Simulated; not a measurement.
# Li2O (111) on Hf(0001): work function and capacitance, part 3 of 5

How does Li2O (111) on Hf(0001) act as a gate dielectric or work-function layer?

Plane-wave DFT, PBEsol, built-in PAW.

So far, work function, upper face (eV): step 2 (the bare metal) 4.32; step 3 (7 atoms, units 1) 3.50.

## 7. Field on, atoms free, 7 atoms, units 1, field -0.1 V/Å

The opposite sign, again from the field-free geometry; the difference of the two cancels what relaxes without a field.

File input.yaml:

```yaml
crystal:
  lattice:
    - [3.2668333279, -2.9e-09, 0.0]
    - [-1.6334166614, 2.8291606533, 0.0]
    - [0.0, 0.0, 29.9842420234]
  atoms:
    - { symbol: Hf, position: [0.3333333333, 0.6666666667, 0.3001576626] }
    - { symbol: Hf, position: [0.0, 0.0, 0.3831908649] }
    - { symbol: Hf, position: [0.3333333333, 0.6666666667, 0.4679809086] }
    - { symbol: Hf, position: [0.0, 0.0, 0.5446063571] }
    - { symbol: Li, position: [0.0, 0.0, 0.6614296006] }
    - { symbol: O, position: [0.6666666667, 0.3333333333, 0.6837743198] }
    - { symbol: Li, position: [0.3333333333, 0.6666666667, 0.7038931319] }
kpoints:
  mp_grid: { grid: [12, 12, 1] }
hamiltonian:
  xc: pbesol
scf:
  occupations: { method: fermi_dirac, width: 0.1 }
  convergence: { dr2_threshold: 1.0e-10 }
efield:
  axis: 3
  dipole_correction: true
  ramp_position: 0.97
  ramp_width: 0.06
  amplitude: -0.1
relax:
  f_tol: 0.001
  max_steps: 60
  constraints: [{ sites: [0, 1] }]
output:
  write_potential: true
  write_density: true
  volumetric_format: npy
```

The run is started by

```bash
$ dft run input.yaml --threads 4 --pin off --max-ram 12288MiB --backend cpu --events-out ev --progress --plain --runs-dir out
```

Numbers of over 12 decimals in the logs are rounded to 6 here.

Output:

```text
[...]
Crystal: 7 atoms, lattice volume = 277.126 Å³
Basis set: ecut = 420 eV, 5525 PW (Γ), exchange–correlation on 48×48×432 points (8 copies of the dense FFT grid, shifted against one another)
Bands: 70, of which v1, the nominal top of the filled ones, is band 58 counted from 1 (57 counted from 0)
Symmetry: 6 space group operations
[...]
k-points: 19 of 144 (time reversal used)
[...]
SCF iter   1: F=—  HF=-63365.372260 eV  |F-HF|=—  |Δ(HF+E_count)|=         —  Δρ=5.87e-2  dr2=4.56e1  ethr=3.10e-3  p=-0.079 e·Å  D=-5.15e-2 V/Å  ΔV_dip=1.54 eV  dr2_dipole=7.64e0  V_vac-E_F(+/−)=6.08/7.30 eV  ⟨swp⟩=6.7  Hψ=5017  notcnv=0  defer=1
[...]
SCF iter  20: F=-63359.072668 eV  HF=-63359.072668 eV  |F-HF|=4.95e-10  |Δ(HF+E_count)|=  3.35e-10  Δρ=7.71e-8  dr2=1.98e-11  ethr=1.00e-12  p=-0.031 e·Å  D=-2.04e-2 V/Å  ΔV_dip=0.61 eV  dr2_dipole=9.97e-13  V_vac-E_F(+/−)=2.76/4.91 eV  ⟨swp⟩=8.5  Hψ=8637  notcnv=0
SCF 1 converged in 20 iterations: F = -63359.072668 eV  dr2 = 1.98e-11
[...]
relax step   1: F+E_penalty+E_count = -63359.07266815 eV  Δ(F+E_penalty+E_count) = +0.000e0 eV  max|allowed force component| = 3.205e-2 eV/Å  Δτ_max = 0.0000 Å  (20 SCF iters, accepted)
[...]
SCF iter  10: F=-63359.072773 eV  HF=-63359.072773 eV  |F-HF|=1.60e-10  |Δ(HF+E_count)|=  2.11e-10  Δρ=4.46e-8  dr2=8.28e-12  ethr=1.00e-12  p=-0.033 e·Å  D=-2.15e-2 V/Å  ΔV_dip=0.64 eV  dr2_dipole=2.13e-12  V_vac-E_F(+/−)=2.79/4.91 eV  ⟨swp⟩=7.6  Hψ=7750  notcnv=0
SCF 2 converged in 10 iterations: F = -63359.072773 eV  dr2 = 8.28e-12
relax step   2: F+E_penalty+E_count = -63359.07277281 eV  Δ(F+E_penalty+E_count) = -1.047e-4 eV  max|allowed force component| = 8.927e-3 eV/Å  Δτ_max = 0.0138 Å  (10 SCF iters, accepted)
SCF iter   1: F=—  HF=-63359.072960 eV  |F-HF|=—  |Δ(HF+E_count)|=         —  Δρ=2.59e-4  dr2=1.03e-3  ethr=1.07e-5  p=-0.033 e·Å  D=-2.15e-2 V/Å  ΔV_dip=0.64 eV  dr2_dipole=1.15e-4  V_vac-E_F(+/−)=2.79/4.91 eV  ⟨swp⟩=2.7  Hψ=2093  notcnv=0  defer=14
[...]
SCF iter   9: F=-63359.072786 eV  HF=-63359.072786 eV  |F-HF|=2.33e-10  |Δ(HF+E_count)|=   3.59e-9  Δρ=1.02e-7  dr2=6.50e-11  ethr=1.00e-12  p=-0.034 e·Å  D=-2.19e-2 V/Å  ΔV_dip=0.66 eV  dr2_dipole=9.65e-13  V_vac-E_F(+/−)=2.81/4.91 eV  ⟨swp⟩=6.4  Hψ=8103  notcnv=0
SCF 3 converged in 9 iterations: F = -63359.072786 eV  dr2 = 6.50e-11
relax step   3: F+E_penalty+E_count = -63359.07278598 eV  Δ(F+E_penalty+E_count) = -1.318e-5 eV  max|allowed force component| = 1.790e-3 eV/Å  Δτ_max = 0.0061 Å  (9 SCF iters, accepted)
SCF iter   1: F=—  HF=-63359.072803 eV  |F-HF|=—  |Δ(HF+E_count)|=         —  Δρ=4.27e-5  dr2=8.40e-5  ethr=1.21e-7  p=-0.034 e·Å  D=-2.19e-2 V/Å  ΔV_dip=0.66 eV  dr2_dipole=1.40e-5  V_vac-E_F(+/−)=2.81/4.91 eV  ⟨swp⟩=2.1  Hψ=1919  notcnv=0  defer=14
[...]
SCF iter   7: F=-63359.072787 eV  HF=-63359.072787 eV  |F-HF|=4.00e-10  |Δ(HF+E_count)|=   4.67e-9  Δρ=9.86e-8  dr2=8.35e-11  ethr=1.00e-12  p=-0.033 e·Å  D=-2.18e-2 V/Å  ΔV_dip=0.66 eV  dr2_dipole=2.23e-12  V_vac-E_F(+/−)=2.81/4.91 eV  ⟨swp⟩=7.1  Hψ=8616  notcnv=0
SCF 4 converged in 7 iterations: F = -63359.072787 eV  dr2 = 8.35e-11
relax step   4: F+E_penalty+E_count = -63359.07278711 eV  Δ(F+E_penalty+E_count) = -1.121e-6 eV  max|allowed force component| = 5.825e-4 eV/Å  Δτ_max = 0.0009 Å  (7 SCF iters, accepted)
[...]
SCF converged after 7 iterations
Free energy (F): -63359.072787 eV
[...]
Internal energy: -63358.880923 eV  (E = F + TS)
E sigma→0 (E₀):  -63358.976855 eV
Entropy (-TS):   -0.191864 eV (-27.409 meV/atom)
Fermi energy:    4.491143 eV
Dipole field:    D = -0.021849 V/Å  (p = -0.033461 e·Å, saw-weighted, corrected)
Work function:   not extracted (applied field tilts the vacuum); planar V_es + V_field profile in the machine report
[...]
--- Forces (eV/Å), atoms counted from 1 ---
  atom   1  Hf     0.00000000     0.00000000     0.94239858
  atom   2  Hf    -0.00000000    -0.00000000    -0.94248571
  atom   3  Hf    -0.00000000     0.00000000    -0.00049090
  atom   4  Hf    -0.00000000    -0.00000000     0.00058249
  atom   5  Li     0.00000000     0.00000000     0.00015041
  atom   6  O     -0.00000000    -0.00000000    -0.00026025
  atom   7  Li     0.00000000    -0.00000000     0.00010005
  max |Σ_I F_I| component: 5.33e-6 eV/Å
--- Band table (eV; the first three rows and the last of 19) ---
  k-point 0: bands = [... 54 lower, 4.3127, 4.5395, 5.1464, 5.3519, 5.3519, 5.4444, 5.4444, 5.4812, ... 8 higher]
  k-point 1: bands = [... 54 lower, 4.2309, 4.4773, 4.8889, 5.1046, 5.2561, 5.4304, 5.4841, 5.5880, ... 8 higher]
  k-point 2: bands = [... 54 lower, 3.9185, 4.1759, 4.3615, 4.7339, 4.8684, 5.2769, 5.5736, 5.7616, ... 8 higher]
  k-point 18: bands = [... 54 lower, 3.3081, 3.4095, 3.4455, 4.4483, 4.4827, 4.6505, 4.7105, 4.9330, ... 8 higher]
--- Relaxed structure (4 steps of the walk, 4 accepted, 0 SCFs on fresh bases) ---
  F+E_penalty+E_count = -63359.07278711 eV   max|allowed force component| = 5.825e-4 eV/Å
  atoms:
    - { symbol: Hf, position: [0.333333, 0.666667, 0.3001576626] }
    - { symbol: Hf, position: [3.172065784597145e-17, 2.832201593401847e-17, 0.383191] }
    - { symbol: Hf, position: [0.333333, 0.666667, 0.467982] }
    - { symbol: Hf, position: [3.1744317345539086e-17, 2.83161010591174e-17, 0.544637] }
    - { symbol: Li, position: [3.2152952637144665e-17, 2.821394223605772e-17, 0.661981] }
    - { symbol: O, position: [0.666667, 0.333333, 0.684436] }
    - { symbol: Li, position: [0.333333, 0.666667, 0.704365] }
```

It took 46 s on 4 threads of Arm Neoverse V1, shared host; peak memory 0.83 GiB; 3 min of CPU time.

Relaxation path:

| step | energy less that of the first step (eV) | largest force component (eV/Å) |
| --- | --- | --- |
| 1 | 0.0000 | 0.0321 |
| 2 | -0.0001 | 0.0089 |
| 3 | -0.0001 | 0.0018 |
| 4 | -0.0001 | 0.0006 |

The run keeps the 6 symmetry operations that it works with, so distortions that break them were not tested.

The atoms that moved most (Å):

| atom | dx | dy | dz | length |
| --- | --- | --- | --- | --- |
| O6 | 0.000 | 0.000 | 0.020 | 0.020 |
| Li5 | 0.000 | 0.000 | 0.017 | 0.017 |
| Li7 | 0.000 | 0.000 | 0.014 | 0.014 |

Numbers from this step:

* energy at zero smearing: -63358.9769 eV
* dipole along the normal: -0.03346 e·Å

The relaxation took 4 steps and lowered the energy by 1.2e-4 eV; the largest force on the free atoms ends at 5.8e-4 eV/Å.

The dipole is -0.0335 e·Å.

## 8. Film on the metal, relaxed, 10 atoms, units 2

System of this step: 2 units of Li2O (111) on Hf(0001). The cell holds 10 atoms: 4 Hf, 4 Li and 2 O. Cell: a = 3.267 Å, b = 3.267 Å, c = 32.652 Å, α = 90.0°, β = 90.0°, γ = 120.0°. Regions: metal, 4 atoms (4 Hf); film, 6 atoms (4 Li and 2 O). Vacuum lies along c.

The next thickness, treated alike, to see whether the work function has settled and what the added layers screen.

File input.yaml:

```yaml
crystal:
  lattice:
    - [3.26683333, 0.0, 0.0]
    - [-1.63341666, 2.82916065, 0.0]
    - [0.0, 0.0, 32.6516002671]
  atoms:
    - { symbol: Hf, position: [0.33333333, 0.66666667, 0.2756373325] }
    - { symbol: Hf, position: [0.0, 0.0, 0.3518874279] }
    - { symbol: Hf, position: [0.33333333, 0.66666667, 0.4281375232] }
    - { symbol: Hf, position: [0.0, 0.0, 0.5043876186] }
    - { symbol: Li, position: [0.0, 0.0, 0.6018254156] }
    - { symbol: O, position: [0.66666666, 0.33333334, 0.6222482909] }
    - { symbol: Li, position: [0.33333333, 0.66666667, 0.6426711662] }
    - { symbol: Li, position: [0.66666666, 0.33333334, 0.6835169169] }
    - { symbol: O, position: [0.33333333, 0.66666667, 0.7039397922] }
    - { symbol: Li, position: [0.0, 0.0, 0.7243626675] }
kpoints:
  mp_grid: { grid: [12, 12, 1] }
hamiltonian:
  xc: pbesol
scf:
  occupations: { method: fermi_dirac, width: 0.1 }
  convergence: { dr2_threshold: 1.0e-09 }
efield:
  axis: 3
  dipole_correction: true
  ramp_position: 0.97
  ramp_width: 0.06
relax:
  f_tol: 0.005
  max_steps: 90
  constraints: [{ sites: [0, 1] }]
output:
  dos: { projected: true, e_range: [-8, 6] }
  bader: true
  write_potential: true
  write_density: true
  volumetric_format: npy
  elf: true
```

Output:

```text
[...]
Crystal: 10 atoms, lattice volume = 301.779 Å³
Basis set: ecut = 420 eV, 6049 PW (Γ), exchange–correlation on 48×48×450 points (8 copies of the dense FFT grid, shifted against one another)
Bands: 77, of which v1, the nominal top of the filled ones, is band 64 counted from 1 (63 counted from 0)
Symmetry: 6 space group operations
[...]
k-points: 19 of 144 (time reversal used)
[...]
SCF iter   1: F=—  HF=-64328.880358 eV  |F-HF|=—  |Δ(HF+E_count)|=         —  Δρ=7.40e-3  dr2=2.11e0  ethr=1.77e-3  p=0.108 e·Å  D=6.49e-2 V/Å  ΔV_dip=-2.12 eV  dr2_dipole=1.92e-1  V_vac-E_F(+/−)=2.48/4.60 eV  ⟨swp⟩=5.8  Hψ=5326  notcnv=0  defer=6
[...]
SCF iter  13: F=-64328.807505 eV  HF=-64328.807505 eV  |F-HF|=5.31e-10  |Δ(HF+E_count)|=   2.28e-9  Δρ=4.02e-7  dr2=5.66e-10  ethr=1.00e-12  p=0.082 e·Å  D=4.91e-2 V/Å  ΔV_dip=-1.60 eV  dr2_dipole=2.43e-11  V_vac-E_F(+/−)=2.77/4.38 eV  ⟨swp⟩=9.4  Hψ=10142  notcnv=0
SCF 1 converged in 13 iterations: F = -64328.807505 eV  dr2 = 5.66e-10
[...]
relax step   1: F+E_penalty+E_count = -64328.80750451 eV  Δ(F+E_penalty+E_count) = +0.000e0 eV  max|allowed force component| = 1.038e0 eV/Å  Δτ_max = 0.0000 Å  (13 SCF iters, accepted)
[...]
SCF iter  12: F=-64328.890562 eV  HF=-64328.890562 eV  |F-HF|=3.24e-9  |Δ(HF+E_count)|=   1.13e-8  Δρ=3.99e-7  dr2=8.26e-10  ethr=1.00e-12  p=0.064 e·Å  D=3.82e-2 V/Å  ΔV_dip=-1.25 eV  dr2_dipole=1.10e-10  V_vac-E_F(+/−)=3.15/4.40 eV  ⟨swp⟩=10.3  Hψ=10908  notcnv=0
SCF 2 converged in 12 iterations: F = -64328.890562 eV  dr2 = 8.26e-10
relax step   2: F+E_penalty+E_count = -64328.89056221 eV  Δ(F+E_penalty+E_count) = -8.306e-2 eV  max|allowed force component| = 8.999e-1 eV/Å  Δτ_max = 0.1947 Å  (12 SCF iters, accepted)
[...]
SCF iter  11: F=-64328.935916 eV  HF=-64328.935916 eV  |F-HF|=8.29e-10  |Δ(HF+E_count)|=   2.42e-9  Δρ=3.97e-7  dr2=9.65e-10  ethr=1.00e-12  p=0.058 e·Å  D=3.46e-2 V/Å  ΔV_dip=-1.13 eV  dr2_dipole=3.69e-11  V_vac-E_F(+/−)=3.26/4.39 eV  ⟨swp⟩=10.4  Hψ=11522  notcnv=0
SCF 3 converged in 11 iterations: F = -64328.935916 eV  dr2 = 9.65e-10
relax step   3: F+E_penalty+E_count = -64328.93591583 eV  Δ(F+E_penalty+E_count) = -4.535e-2 eV  max|allowed force component| = 1.182e-1 eV/Å  Δτ_max = 0.0961 Å  (11 SCF iters, accepted)
[...]
relax step   4: F+E_penalty+E_count = -64328.93832654 eV  Δ(F+E_penalty+E_count) = -2.411e-3 eV  max|allowed force component| = 3.001e-2 eV/Å  Δτ_max = 0.0411 Å  (11 SCF iters, accepted)
[...]
relax step   5: F+E_penalty+E_count = -64328.93890685 eV  Δ(F+E_penalty+E_count) = -5.803e-4 eV  max|allowed force component| = 7.744e-3 eV/Å  Δτ_max = 0.0275 Å  (9 SCF iters, accepted)
[...]
relax step   6: F+E_penalty+E_count = -64328.93923130 eV  Δ(F+E_penalty+E_count) = -3.244e-4 eV  max|allowed force component| = 9.121e-3 eV/Å  Δτ_max = 0.0349 Å  (10 SCF iters, accepted)
SCF iter   1: F=—  HF=-64328.942012 eV  |F-HF|=—  |Δ(HF+E_count)|=         —  Δρ=1.11e-3  dr2=1.59e-2  ethr=1.27e-4  p=0.050 e·Å  D=2.99e-2 V/Å  ΔV_dip=-0.98 eV  dr2_dipole=1.23e-3  V_vac-E_F(+/−)=3.41/4.39 eV  ⟨swp⟩=2.3  Hψ=2936  notcnv=0  defer=14
[...]
SCF iter   9: F=-64328.939326 eV  HF=-64328.939326 eV  |F-HF|=3.24e-9  |Δ(HF+E_count)|=   9.09e-9  Δρ=4.03e-7  dr2=6.00e-10  ethr=1.00e-12  p=0.049 e·Å  D=2.97e-2 V/Å  ΔV_dip=-0.97 eV  dr2_dipole=7.95e-11  V_vac-E_F(+/−)=3.42/4.39 eV  ⟨swp⟩=8.8  Hψ=11143  notcnv=0
SCF 7 converged in 9 iterations: F = -64328.939326 eV  dr2 = 6.00e-10
relax step   7: F+E_penalty+E_count = -64328.93932618 eV  Δ(F+E_penalty+E_count) = -9.488e-5 eV  max|allowed force component| = 3.878e-3 eV/Å  Δτ_max = 0.0258 Å  (9 SCF iters, accepted)
[...]
the search or the solves at the SCF's close seem to have found levels that the self-consistency loop had missed (the run counts 1). By its estimate they hold under 1e-12 electrons; where the run keeps them, the occupations were computed again with them
[...]
SCF converged after 9 iterations
Free energy (F): -64328.939326 eV
[...]
Internal energy: -64328.746744 eV  (E = F + TS)
E sigma→0 (E₀):  -64328.843035 eV
Entropy (-TS):   -0.192582 eV (-19.258 meV/atom)
Fermi energy:    4.389489 eV
Dipole field:    D = 0.029683 V/Å  (p = 0.049503 e·Å, saw-weighted, corrected)
Work function:   Φ+ = 3.4248 eV   Φ− = 4.3938 eV
[...]
--- Forces (eV/Å), atoms counted from 1 ---
  atom   1  Hf    -0.00000000     0.00000000     0.94097692
  atom   2  Hf     0.00000000    -0.00000000    -0.94074799
  atom   3  Hf    -0.00000000     0.00000000    -0.00387843
  atom   4  Hf     0.00000000    -0.00000000     0.00304878
  atom   5  Li     0.00000000     0.00000000    -0.00107131
  atom   6  O      0.00000000     0.00000000    -0.00228769
  atom   7  Li     0.00000000    -0.00000000     0.00050912
  atom   8  Li    -0.00000000     0.00000000     0.00007943
  atom   9  O      0.00000000     0.00000000     0.00006310
  atom  10  Li     0.00000000    -0.00000000     0.00333313
  max |Σ_I F_I| component: 2.51e-5 eV/Å
--- Band table (eV; the first three rows and the last of 19) ---
  k-point 0: bands = [... 60 lower, 4.2636, 4.4509, 5.0605, 5.2509, 5.2509, 5.3436, 5.3436, 5.3835, ... 9 higher]
  k-point 1: bands = [... 60 lower, 4.1666, 4.3819, 4.7996, 5.0121, 5.1572, 5.3312, 5.3830, 5.4872, ... 9 higher]
  k-point 2: bands = [... 60 lower, 3.8328, 4.0812, 4.2617, 4.6380, 4.7750, 5.1740, 5.4761, 5.6601, ... 9 higher]
  k-point 18: bands = [... 60 lower, 3.1128, 3.2087, 3.3091, 4.3483, 4.3817, 4.5480, 4.6007, 4.8330, ... 9 higher]
--- Relaxed structure (7 steps of the walk, 7 accepted, 0 SCFs on fresh bases) ---
  F+E_penalty+E_count = -64328.93932618 eV   max|allowed force component| = 3.878e-3 eV/Å
  atoms:
    - { symbol: Hf, position: [0.333333, 0.666667, 0.275637] }
    - { symbol: Hf, position: [-1.480297360652338e-17, 3.700743194835692e-18, 0.351887] }
    - { symbol: Hf, position: [0.333333, 0.666667, 0.429769] }
    - { symbol: Hf, position: [-1.0090428127419767e-17, 3.700743199644165e-18, 0.500141] }
    - { symbol: Li, position: [-2.315271526914093e-17, 3.700743186315979e-18, 0.609350] }
    - { symbol: O, position: [0.666667, 0.333333, 0.629451] }
    - { symbol: Li, position: [0.333333, 0.666667, 0.649286] }
    - { symbol: Li, position: [0.666667, 0.333333, 0.690034] }
    - { symbol: O, position: [0.333333, 0.666667, 0.710402] }
    - { symbol: Li, position: [-2.0021679283161136e-17, 3.700743189510746e-18, 0.729066] }
--- Bader charges: 10 sites ---
  site symbol  charge [e]  shift [e]
     0     Hf     -0.0726     0.0000
     1     Hf      0.0730     0.0000
     2     Hf      0.1010     0.0000
     3     Hf     -0.1311     0.0000
     4     Li      0.8673     0.0008
     5      O     -1.6912     0.0017
     6     Li      0.8497     0.0009
     7     Li      0.8488     0.0010
     8      O     -1.7144     0.0017
     9     Li      0.8694     0.0008
  estimated error of the sums over rays = 4.7e-4 e
```

Wall time 1.8 min (4 threads); peak memory 1.1 GiB; 7.2 min of CPU time.

Relaxation path:

| step | energy less that of the first step (eV) | largest force component (eV/Å) |
| --- | --- | --- |
| 1 | 0.0000 | 1.0378 |
| 2 | -0.0831 | 0.8999 |
| 3 | -0.1284 | 0.1182 |
| 4 | -0.1308 | 0.0300 |
| 5 | -0.1314 | 0.0077 |
| 6 | -0.1317 | 0.0091 |
| 7 | -0.1318 | 0.0039 |

The run keeps the 6 symmetry operations that it works with, so distortions that break them were not tested.

The atoms that moved most (Å):

| atom | dx | dy | dz | length |
| --- | --- | --- | --- | --- |
| Li5 | 0.000 | 0.000 | 0.246 | 0.246 |
| O6 | 0.000 | 0.000 | 0.235 | 0.235 |
| Li7 | 0.000 | 0.000 | 0.216 | 0.216 |
| Li8 | 0.000 | 0.000 | 0.213 | 0.213 |
| O9 | 0.000 | 0.000 | 0.211 | 0.211 |
| Li10 | 0.000 | 0.000 | 0.154 | 0.154 |
| Hf4 | 0.000 | 0.000 | -0.139 | 0.139 |
| Hf3 | 0.000 | 0.000 | 0.053 | 0.053 |

This step gave:

| Property | Result |
| --- | --- |
| energy at zero smearing | -64328.8430 eV |
| work function, upper face | 3.425 eV |
| work function, lower face | 4.394 eV |
| dipole along the normal | 0.04950 e·Å |
| step between the vacuum levels | -0.9690 eV |

The density of states has structure finer than the step of the table below, so its rows give means over 0.5 eV, whole bins alone (the curve runs from -8 to 2 eV). Peaks (eV: height): -1.82: 12.5, -1.61: 16.4, -1.40: 13.8, -1.12: 41.0, -1.02: 21.3, -0.91: 24.0, 1.33: 11.2.

Table of density of states by energy, zero at the Fermi level; means over each step:

energy (eV), density of states (states/eV a cell) and a bar:
```
     -7.5        0.0 
     -7.0        0.0 
     -6.5        0.3 #
     -6.0        0.3 #
     -5.5        0.6 #
     -5.0        0.7 #
     -4.5        0.9 ##
     -4.0        1.2 ###
     -3.5        2.1 ####
     -3.0        4.1 ########
     -2.5        6.8 ##############
     -2.0        7.9 ################
     -1.5        9.8 ####################
     -1.0       14.8 ##############################
     -0.5        4.0 ########
      0.0        5.9 ############
      0.5        6.2 ############
      1.0        7.2 ###############
      1.5        5.8 ############
```

Projected DOS per atom over height of the atomic layer and energy from the Fermi level. Layers: Hf Hf Hf Hf Li O Li Li O Li from below.

Ten even steps from '0' (0.00 states/eV) to '9' (3.30 states/eV), each cell a mean:
```
4432000000
3356000000
6445000000
5324000000
6224000000
3212010000
5555090090
2233090090
1111070070
2332050050
1222030030
1221000000
1111000000
0000000000
0000000000
0000000000
0000000000
0000000000
0000000000
0000000000
0000000000
0000000000
```
Columns: height of the atomic layer (Å) from 9 to 23.8 (not evenly spaced); rows upwards: energy from the Fermi level (eV) from -7.95 to 1.95.

ELF in the ca plane at fractional y = 0.667, with atoms of Hf and Li and O within 0.2 Å of it. It is the smooth field of the valence electrons, not physical close to the nuclei.

Values, 5 rows by 16 columns, each cell a mean:
```
0.27 0.30 0.35 0.23 0.28 0.20 0.12 0.19 0.62 0.31 0.06 0.10 0.03 0.01 0.00 0.00
0.26 0.23 0.25 0.25 0.19 0.22 0.12 0.18 0.48 0.18 0.28 0.44 0.18 0.04 0.00 0.00
0.35 0.61 0.59 0.42 0.42 0.37 0.13 0.08 0.16 0.30 0.65 0.76 0.49 0.13 0.01 0.00
0.38 0.69 0.68 0.47 0.55 0.41 0.13 0.05 0.21 0.51 0.67 0.68 0.52 0.14 0.01 0.00
0.28 0.32 0.32 0.30 0.22 0.26 0.12 0.14 0.30 0.10 0.48 0.67 0.33 0.07 0.01 0.00
```
Columns run along c (16.0 Å, from fractional 0.37 to 0.86 of the cell), rows up along a (3.3 Å). Atoms in or near the plane, at fractional coordinates: Hf at (0.43, 0.33), Li at (0.65, 0.33), O at (0.71, 0.33).

Electrostatic potential energy in the ca plane at fractional y = 0.667, with atoms of Hf and Li and O within 0.2 Å of it. With pseudopotentials it is smooth inside the atoms' cores, unlike the true potential.

Ten even steps from '0' (-33 eV) to '9' (9 eV), each cell a mean:
```
98755578988888876557899999999999999999999999
98754578998889876457899999999999999999999999
88876788876568887667899999999999999999999999
78888888741015788888999999999877899757999999
68999998610002789999999999998622697102999999
68999998610002789999999999998512697001899999
78988888730014788888999999999866899646999999
88877788875567887778899999999999999999999999
```
Columns run along c (16.0 Å, from fractional 0.31 to 0.80 of the cell; values clipped at the 3rd and 97th percentile), rows up along a (3.3 Å). Atoms in or near the plane, at fractional coordinates: Hf at (0.43, 0.33), Li at (0.65, 0.33), O at (0.71, 0.33).

Valence density in the ca plane at fractional y = 0.667, with atoms of Hf and Li and O within 0.2 Å of it. It is the smooth field of the valence electrons, not physical close to the nuclei.

Ten steps, logarithmic in the rise over the least value, from '0' (0 e/Å³) to '9' (28 e/Å³), each cell a mean:
```
11011111112321000000011111000000000000000000
11011111112321000000011111000000000000000000
11112221111211000000001110000111100000000000
11135653111110000000000012001343210000000000
11258985211110000000000156312566410000000000
11258985211110000000000156412566410000000000
11136763111110000000000022101344210000000000
11112321111111000000001110000111100000000000
```
Columns run along c (16.0 Å, from fractional 0.37 to 0.86 of the cell), rows up along a (3.3 Å). Atoms in or near the plane, at fractional coordinates: Hf at (0.43, 0.33), Li at (0.65, 0.33), O at (0.71, 0.33).

The relaxation took 7 steps and lowered the energy by 0.13 eV; the largest force on the free atoms ends at 0.0039 eV/Å.

The work function is now 3.42 eV, -0.89 eV from the bare metal.

(Continued in part 4 of 5.)

[Logs are printed without paths, hosts, clocks, repeated set-up lines and the standing remarks that a program may print on its own settings, such as how far it seeks lower states.]

[Hosts, paths, dates, database ids (printed as entryN), source tags and the programs' standing remarks are cut or masked in the printed files.]

[Maps of the electrostatic potential energy from the program leave out the sawtooth potential of an applied field or a dipole correction, so their vacuum need not be flat; planar profiles and work functions include it.]
